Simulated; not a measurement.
# AlP (model cell, started as CsCl type): following an unstable mode

Wanted: the energy along a soft mode of AlP (model cell, started as CsCl type) and the structure at the end.

Program: an electronic-structure code. Level of theory: DFT PBE, scalar-relativistic, plane waves, PAW. Results are calculated unless marked as measured.

Most raw output is cut from this account.

The structure was built from a prototype and need not be the compound's stable phase.

## Step 1: The structure

It takes space group Pm-3m (No. 221, cubic). Conventional cell: a = 3.121 Å, b = 3.121 Å, c = 3.121 Å, α = 90.00°, β = 90.00°, γ = 90.00°. Nearest to Al lie 8 P at 2.70 Å. P has 8 Al at 2.70 Å nearest. Farther neighbours are not listed.

## Step 2: The dispersion

The cell comes from relaxations at this level that are not shown. Stability and thermal properties need the whole zone. Linear response on a 4×4×4 q mesh gives force constants as far as a supercell of that size would.

Contents of input.yaml:

```yaml
crystal:
  lattice:
    - [3.1209647278, 0.0, 0.0]
    - [0.0, 3.1209647278, 0.0]
    - [0.0, 0.0, 3.1209647278]
  atoms:
    - { symbol: Al, position: [0.0, 0.0, 0.0] }
    - { symbol: P, position: [0.5, 0.5, 0.5] }
kpoints:
  mp_grid: { grid: [12, 12, 12] }
hamiltonian:
  xc: pbe
scf:
  occupations: { method: methfessel_paxton, width: 0.15 }
output:
  eigenvalues: true
phonons:
  method: dfpt
  qmesh: [4, 4, 4]
  temperatures: { t_max: 1000, t_step: 50 }
  qpath:
    path:
      - [[0.0, 0.0, 0.0], [0.0, 0.5, 0.0], [0.5, 0.5, 0.0], [0.0, 0.0, 0.0], [0.5, 0.5, 0.5], [0.0, 0.5, 0.0]]
      - [[0.5, 0.5, 0.5], [0.5, 0.5, 0.0]]
    npoints: 10
```

Run with:

```sh
dft run input.yaml --threads 4 --pin off --max-ram 7168MiB --backend cpu --events-out ev --progress --plain --runs-dir out
```

The job ended after 71 s (4 threads of Arm Neoverse V2, shared host; peak memory 0.89 GiB; 4.5 min of CPU time).

This step gave:

```
volume per atom                                         : 15.20 Å³
gap on the k-mesh                                       : 0 eV
sum-rule residual before enforcement                    : 1.88e-5 eV/Å²
lowest frequency on the path                            : -267.6 cm⁻¹
point group                                             : m-3m
highest frequency on the path or at a solved wavevector : 226.6 cm⁻¹
highest optical mode at the zone centre (no LO-TO term) : 151.8 cm⁻¹
lowest optical zone-centre mode                         : 151.8 cm⁻¹
lowest mode on the q mesh (acoustic modes at Γ apart)   : -267.6 cm⁻¹
```

Frequencies (cm⁻¹) solved at each irreducible wavevector; negative means imaginary. Frequencies by wavevector, by row:

| q in reciprocal lattice units | star | mode 1 | mode 2 | mode 3 | mode 4 | mode 5 | mode 6 |
| --- | --- | --- | --- | --- | --- | --- | --- |
| 0 0 0 | 1 | 0 | 0 | 0 | 151.8 | 151.8 | 151.8 |
| 0 0 0.25 | 6 | -48.5 | -48.5 | 110.8 | 127.6 | 127.6 | 164.9 |
| 0 0 -0.5 | 3 | -136.2 | -136.2 | 124.2 | 124.2 | 176.3 | 206.8 |
| 0 0.25 0.25 | 12 | -73.1 | 48.7 | 85.2 | 109.8 | 178.2 | 188.8 |
| 0 0.25 -0.5 | 12 | -230.5 | -104.9 | 91.9 | 117.6 | 186.2 | 201.2 |
| 0 -0.5 -0.5 | 3 | -267.6 | 65.6 | 120.1 | 120.1 | 220.7 | 220.7 |
| 0.25 0.25 0.25 | 8 | -220.8 | -75.5 | -75.5 | 154.6 | 154.6 | 165.4 |
| 0.25 0.25 -0.5 | 12 | -130.4 | -52.5 | 109 | 170.4 | 184.9 | 215.2 |
| 0.25 -0.5 -0.5 | 6 | -158.8 | 96.2 | 96.2 | 149 | 189.5 | 189.5 |
| -0.5 -0.5 -0.5 | 1 | 222.1 | 222.1 | 222.1 | 226.6 | 226.6 | 226.6 |

Interpolated from a 4×4×4 q mesh. Phonon branches along the path, in cm⁻¹:

```
    point  branch 1  branch 2  branch 3  branch 4  branch 5  branch 6
        Γ         0         0         0       152       152       152
  halfway       -48       -48       111       128       128       165
        X      -136      -136       124       124       176       207
  halfway      -230      -105        92       118       186       201
        M      -268        66       120       120       221       221
  halfway       -73        49        85       110       178       189
        Γ         0         0         0       152       152       152
  halfway      -221       -76       -76       155       155       165
        R       222       222       222       227       227       227
  halfway      -130       -53       109       170       185       215
        X      -136      -136       124       124       176       207
jump to R       222       222       222       227       227       227
  halfway      -159        96        96       149       190       190
        M      -268        66       120       120       221       221
```

Symmetry leaves 10 wavevectors to solve. The lowest mode among them, the acoustic zeros apart, lies at q = (0, -0.5, -0.5) and is imaginary, 267.6i cm⁻¹, so the energy falls along it.

## Step 3: The mode frozen in, largest atomic shift 0 Å

The mode followed lies at q = (0, -0.5, -0.5) with frequency 267.6i cm⁻¹, the softest among the wavevectors solved. At small amplitude the distorted cell has space group no. 129 by a symmetry search on the positions. The undistorted cell that holds it gives the zero of energy on the same k mesh.

System of this step: AlP (model cell, started as CsCl type). It takes space group Pm-3m (No. 221, cubic). Conventional cell: a = 3.121 Å, b = 3.121 Å, c = 3.121 Å, α = 90.00°, β = 90.00°, γ = 90.00°. Nearest to Al lie 8 P at 2.70 Å. Nearest to P lie 8 Al at 2.70 Å. Farther neighbours are not listed.

Contents of input.yaml:

```yaml
crystal:
  lattice:
    - [-3.1209647278, 0.0, 0.0]
    - [0.0, -3.1209647278, -3.1209647278]
    - [0.0, -3.1209647278, 3.1209647278]
  atoms:
    - { symbol: Al, position: [0.0, 0.5, 0.5] }
    - { symbol: Al, position: [0.0, 0.0, 0.0] }
    - { symbol: P, position: [0.5, 0.0, 0.5] }
    - { symbol: P, position: [0.5, 0.5, 0.0] }
kpoints:
  mp_grid: { grid: [12, 8, 8] }
hamiltonian:
  xc: pbe
scf:
  occupations: { method: methfessel_paxton, width: 0.15 }
output:
  forces: true
  stress: true
  eigenvalues: true
```

Run time: 1.1 s. Hardware: 4 threads; peak memory 0.36 GiB.

This step gave:

```
pressure                         : -0.1534 GPa
energy from the undistorted cell : 0 meV/atom
```

The run ends at a pressure of -0.15 GPa.

## Step 4: The mode frozen in, largest atomic shift 0.6 Å

The atoms are moved along the unstable eigenvector, the largest shift by 0.6 Å, with the cell fixed.

input.yaml, the sections that differ from step 3:

```yaml
crystal:
  lattice:
    - [-3.1209647278, 0.0, 0.0]
    - [0.0, -3.1209647278, -3.1209647278]
    - [0.0, -3.1209647278, 3.1209647278]
  atoms:
    - { symbol: Al, position: [0.0, 0.5, 0.5] }
    - { symbol: Al, position: [0.0, 0.0, 0.0] }
    - { symbol: P, position: [0.3077517523, 0.0, 0.5] }
    - { symbol: P, position: [0.6922482477, 0.5, 0.0] }
# kpoints, hamiltonian, scf, output: as in step 3
```

Wall time 1.2 s (4 threads); peak memory 0.35 GiB.

This step gave:

* pressure: 8.213 GPa
* energy from the undistorted cell: -213.9 meV/atom

The energy, extrapolated to zero smearing, is -213.89 meV/atom against the undistorted cell.

The run ends at a pressure of 8.21 GPa, with forces up to 0.40 eV/Å.

## Step 5: Energy along the mode, all amplitudes (two of the runs are shown above)

An imaginary frequency means negative curvature, so the energy should fall and then rise again as anharmonic terms take over.

This step gave:

```yaml
depth_at_the_lowest_point_sampled: 213.9 meV/atom
largest_atomic_shift_at_that_point: 0.6 Å
```

The energy from the parent by largest atomic shift:

```csv
largest atomic shift (Å),energy from the parent (meV/atom)
0.000,0
0.040,-3.75
0.080,-15.3
0.140,-45.2
0.220,-93.6
0.320,-153
0.450,-208
0.600,-214
```

Displacement at unit largest shift by atom:

```csv
atom,x (Å),y (Å),z (Å),size
Al1,0.00,0.00,0.00,0.00
Al2,0.00,0.00,0.00,0.00
P3,1.00,0.00,0.00,1.00
P4,-1.00,0.00,0.00,1.00
```

The lowest of the steps tried is the last one, at 0.6 Å, 214 meV/atom below the parent; the bottom of the well need not coincide with a step.

## Step 6: Relaxation from the frozen mode

Starting from the lowest point found, all atoms and the cell are let go, so that strain and other modes of the same symmetry can join in.

input.yaml, as its differences from that of step 4:

```diff
@@ -20 +20,6 @@
   eigenvalues: true
+relax:
+  adjacent_minimum: "off"
+  f_tol: 0.002
+  max_steps: 120
+  cell: { stress_tol: 0.03 }
```

Run time: 65 s. Hardware: 4 threads; peak memory 0.46 GiB; 4.1 min of CPU time.

Relaxation path (22 of 37):

```csv
step,energy less that of the first step (eV),largest force component (eV/Å),pressure (GPa),volume (Å³)
1,0.0000,0.4002,8.21,60.80
3,-0.2115,0.0133,-0.84,67.97
4,-0.2981,0.0704,-1.34,69.13
6,-0.4658,0.0915,-0.90,70.34
8,-0.5050,0.0442,0.10,70.98
10,-0.5056,0.0007,-0.01,71.20
11*,-0.6004,0.0054,0.94,71.20
13,-0.6678,0.0119,0.47,74.72
15,-0.7241,0.0160,0.56,78.00
16,-0.7481,0.0179,0.55,79.44
18,-0.7636,0.2228,1.33,82.28
20,-0.7698,0.0017,-0.01,83.02
22,-0.8403,0.0043,0.38,85.04
23,-0.8521,0.0076,0.30,87.08
25,-0.8610,0.0167,0.09,91.57
27,-0.8609,0.0000,-0.01,92.14
28*,-0.8693,0.0010,0.06,92.14
30,-0.8721,0.0100,0.07,95.66
32,-0.8720,0.0006,0.00,96.94
34,-0.8737,0.0025,0.02,97.99
35,-0.8736,0.0011,0.00,98.51
37*,-0.8739,0.0001,0.00,98.56
```

Relaxation steps marked * repeat the geometry before them on a plane-wave basis chosen anew for their cell, so energy and pressure can jump there. Other such steps can lie between the rows shown.

Forces are held to the 16 operations that the run works with; a distortion that breaks them can't arise in this run.

| cell as run | before | after | change |
| --- | --- | --- | --- |
| a (Å) | 3.121 | 6.284 | +101.4 % |
| b (Å) | 4.414 | 3.960 | -10.3 % |
| c (Å) | 4.414 | 3.960 | -10.3 % |
| volume (Å³/atom) | 15.20 | 24.64 | +62.1 % |

The atoms that moved most (Å, as changes of fractional coordinates times the final cell):

```csv
atom,dx,dy,dz,length
P4,-0.532,0.000,0.000,0.532
P3,0.532,0.000,0.000,0.532
```

Numbers from this step:

```yaml
pressure: 0.001110 GPa
volume_per_atom: 24.64 Å³
gap_on_the_k_mesh: 0.9985 eV
```

The distorted start has space group P4/nmm; the relaxation ends in P4/nmm.

## Step 7: The new phase in its own primitive cell

The relaxed structure is symmetrised, reduced to its primitive cell and relaxed tightly, as its phonons need.

Contents of input.yaml:

```yaml
crystal:
  lattice:
    - [3.9602066909, 0.0, 0.0]
    - [0.0, 3.9602066909, 0.0]
    - [0.0, 0.0, 6.2842266533]
  atoms:
    - { symbol: Al, position: [0.5, 0.5, 0.0] }
    - { symbol: Al, position: [0.0, 0.0, 0.0] }
    - { symbol: P, position: [0.0, 0.5, 0.2231219475] }
    - { symbol: P, position: [0.5, 0.0, 0.7768780525] }
kpoints:
  mp_grid: { grid: [6, 6, 4] }
hamiltonian:
  xc: pbe
scf:
  occupations: { method: fixed }
output:
  forces: true
  stress: true
  eigenvalues: true
relax:
  adjacent_minimum: "off"
  f_tol: 0.001
  max_steps: 60
  cell: { stress_tol: 0.01 }
```

Elapsed: 3.2 s, on 4 threads; peak memory 0.37 GiB; 12 s of CPU time.

Little changed from the start: no atom moved by 0.005 Å and no cell edge by 0.1 %.

Numbers from this step:

| Property | Result |
| --- | --- |
| pressure | 2.35e-5 GPa |
| gap on the k-mesh | 0.9375 eV |
| volume per atom | 24.67 Å³ |
| direct gap on mesh | 1.129 eV |

The largest force component left is 0.21 meV/Å and the pressure is 0.000 GPa, within the tolerances set. The cell now holds 24.67 Å³/atom.

## Step 8: Modes of the new phase, k-mesh 6×6×4, occupations fixed

A relaxed structure may still be a saddle point, so its zone-centre modes are computed. The response to a homogeneous field gives the Born charges and the dielectric tensor, and its change with displacement the Raman tensors.

Contents of input.yaml:

```yaml
crystal:
  lattice:
    - [3.961894022, 0.0, 0.0]
    - [0.0, 3.961894022, 0.0]
    - [0.0, 0.0, 6.2857223359]
  atoms:
    - { symbol: Al, position: [0.5, 0.5, 0.0] }
    - { symbol: Al, position: [0.0, 0.0, 0.0] }
    - { symbol: P, position: [0.0, 0.5, 0.2227787211] }
    - { symbol: P, position: [0.5, 0.0, 0.7772212789] }
kpoints:
  mp_grid: { grid: [6, 6, 4] }
hamiltonian:
  xc: pbe
scf:
  occupations: { method: fixed }
output:
  eigenvalues: true
phonons:
  method: dfpt
  dielectric: true
  rigid_motions: translations
  raman: true
```

It took 1.9 min on 4 threads; peak memory 1.2 GiB.

This step gave:

| Item | Value |
| --- | --- |
| gap on the k-mesh | 0.9374 eV |
| sum-rule residual before enforcement | 4.26e-5 eV/Å² |
| miss of the charge sum rule | 7.73e-4 e |
| estimated error of the dielectric tensor | 0.02239 |
| estimated error of the Born charges | 0.01007 e |
| point group | 4/mmm |
| highest optical mode at the zone centre (no LO-TO term) | 460.3 cm⁻¹ |
| lowest optical zone-centre mode | 210.8 cm⁻¹ |
| mean high-frequency dielectric constant | 6.577 |
| largest Born charge (third of the trace) | 1.949 e |
| mean static dielectric constant | 10.05 |
| top of the zone-centre spectrum with the field | 462.0 cm⁻¹ |

Patterns of degenerate modes are one choice out of their space. Modes at Γ, with each element's share of the kinetic energy:

```
mode  frequency (cm⁻¹)  symmetry  Al %  P %
   1               0.0  acoustic    47   53
   2               0.0  acoustic    47   53
   3               0.0  acoustic    47   53
   4             210.8        Eg    16   84
   5             210.8        Eg    16   84
   6             235.6       B1g   100    0
   7             289.7       A1g     0  100
   8             320.3        Eu    53   47
   9             320.3        Eu    53   47
  10             387.6        Eg    84   16
  11             387.6        Eg    84   16
  12             460.3       A2u    53   47
```

Displacements in mode 5 (210.8 cm⁻¹), the largest set to 1:
```
Al1  0.02 -0.47  0.00
Al2 -0.02  0.47  0.00
P3   0.03  1.00  0.00
P4  -0.03 -1.00  0.00
```

Displacements in mode 12 (460.3 cm⁻¹), the largest set to 1:
```
Al1  0.00  0.00  1.00
Al2  0.00  0.00  1.00
P3   0.00  0.00 -0.87
P4   0.00  0.00 -0.87
```

Optical modes at the zone centre, without and with the macroscopic field of the longitudinal modes; each column is sorted by frequency, so a row need not hold one and the same mode. Modes with and without the field, by row:

```csv
rank among optical modes,no field (cm⁻¹),"q along (1, 0, 0) (cm⁻¹)","q along (0, 0, 1) (cm⁻¹)"
1,210.8,210.8,210.8
2,210.8,210.8,210.8
3,235.6,235.6,235.6
4,289.7,289.7,289.7
5,320.3,320.3,320.3
6,320.3,387.6,320.3
7,387.6,387.6,387.6
8,387.6,412.2,387.6
9,460.3,460.3,462
```

Born charge (rows field, columns displacement) (e), principal values of the symmetric part by kind of site:

| atom | atoms with these values | low | middle | high | mean |
| --- | --- | --- | --- | --- | --- |
| Al1 | 2 | 0.29 | 2.78 | 2.78 | 1.95 |
| P3 | 2 | -2.78 | -2.78 | -0.29 | -1.95 |

In full for P3:

```
-2.78  0.00  0.00
 0.00 -2.78  0.00
 0.00  0.00 -0.29
```

High-frequency dielectric tensor:

```
7.93 0.00 0.00
0.00 7.93 0.00
0.00 0.00 3.88
```

Static dielectric tensor (ions relaxed, fixed cell):

```
13.13  0.00  0.00
 0.00 13.13  0.00
 0.00  0.00  3.91
```

Transverse modes. Lines of the infrared spectrum (strongest = 100):

```csv
position (cm⁻¹),label,relative intensity
211,Eg,0.0
236,B1g,0.0
290,A1g,0.0
320,Eu,100
388,Eg,0.0
460,A2u,0.6
```

Activity x (w_L - w)^4 (n + 1)/w, 532 nm, 300 K; the tensors are static ones, while 532 nm light lies above the computed direct gap, where resonance would change the heights; modes without the macroscopic field alone. Lines of the Raman spectrum (strongest = 100):

```csv
position (cm⁻¹),label,relative intensity
211,Eg,25
236,B1g,7.7
290,A1g,100
320,Eu,0.0
388,Eg,0.0
460,A2u,0.0
```

Before it was imposed, the acoustic sum rule was missed by 4.3e-5 eV/Å² and the charge sum rule by 7.7e-4 e. Small misses are needed for a sound result but don't prove that mesh and cutoff are converged. The lowest optical mode is real, 211 cm⁻¹.

The log warns of the k mesh: “the force constants stand on the 6×6×4 k-mesh, whose period is 10.87 times the interband length at k = (0.0000, 0.0000, 0.0000), direct gap 1.129 eV, under 14: take them and everything formed from them as unconverged”.

## Step 9: What came out

- unstable mode of the parent: q = (0, -0.5, -0.5), 268i cm⁻¹
- depth at the lowest point sampled: 214 meV/atom
- largest atomic shift at that point: 0.6 Å
- space group reached (within 0.01 Å): P4/nmm
- energy gained over the parent (first relaxation, on the mesh of the frozen mode): 432 meV/atom
- volume per atom, phase reached: 24.7 Å³
- gap on the k-mesh, phase reached: 0.937 eV
- lowest optical zone-centre mode, phase reached: 211 cm⁻¹
- highest optical mode at the zone centre (no LO-TO term), phase reached: 460 cm⁻¹

In words: Along this mode the structure falls into P4/nmm, 432 meV/atom below the parent. At the parent's cell the well is 213.9 meV/atom deep on the steps tried, with its lowest point at a shift of 0.6 Å. That is the last step tried, so the steps alone don't bracket the bottom of the well. Relaxing atoms and cell changes the gain by +218.45 meV/atom against the lowest step (energies at zero smearing). The new phase has no imaginary mode at the zone centre of its cell; other wavevectors were not checked. Of the 2 patterns followed to their end from this parent, this one reaches the lowest energy. Each path keeps the symmetry of its pattern, so a lower phase may lie along a pattern not tried. With the field response the log warns that the k mesh is coarse for the force constants too, so the frequencies may not be converged. With no gap, or one that is small against the smearing, the frequencies hang on the k mesh and the smearing, most of all near Kohn anomalies. The starting cell was built on a prototype and not taken from a measurement, so the phase need not exist.

[Logs are printed without paths, hosts, clocks, repeated set-up lines and the standing remarks that a program may print on its own settings, such as how far it seeks lower states.]

[Hosts, paths, dates, database ids (printed as entryN), source tags and the programs' standing remarks are cut or masked in the printed files.]
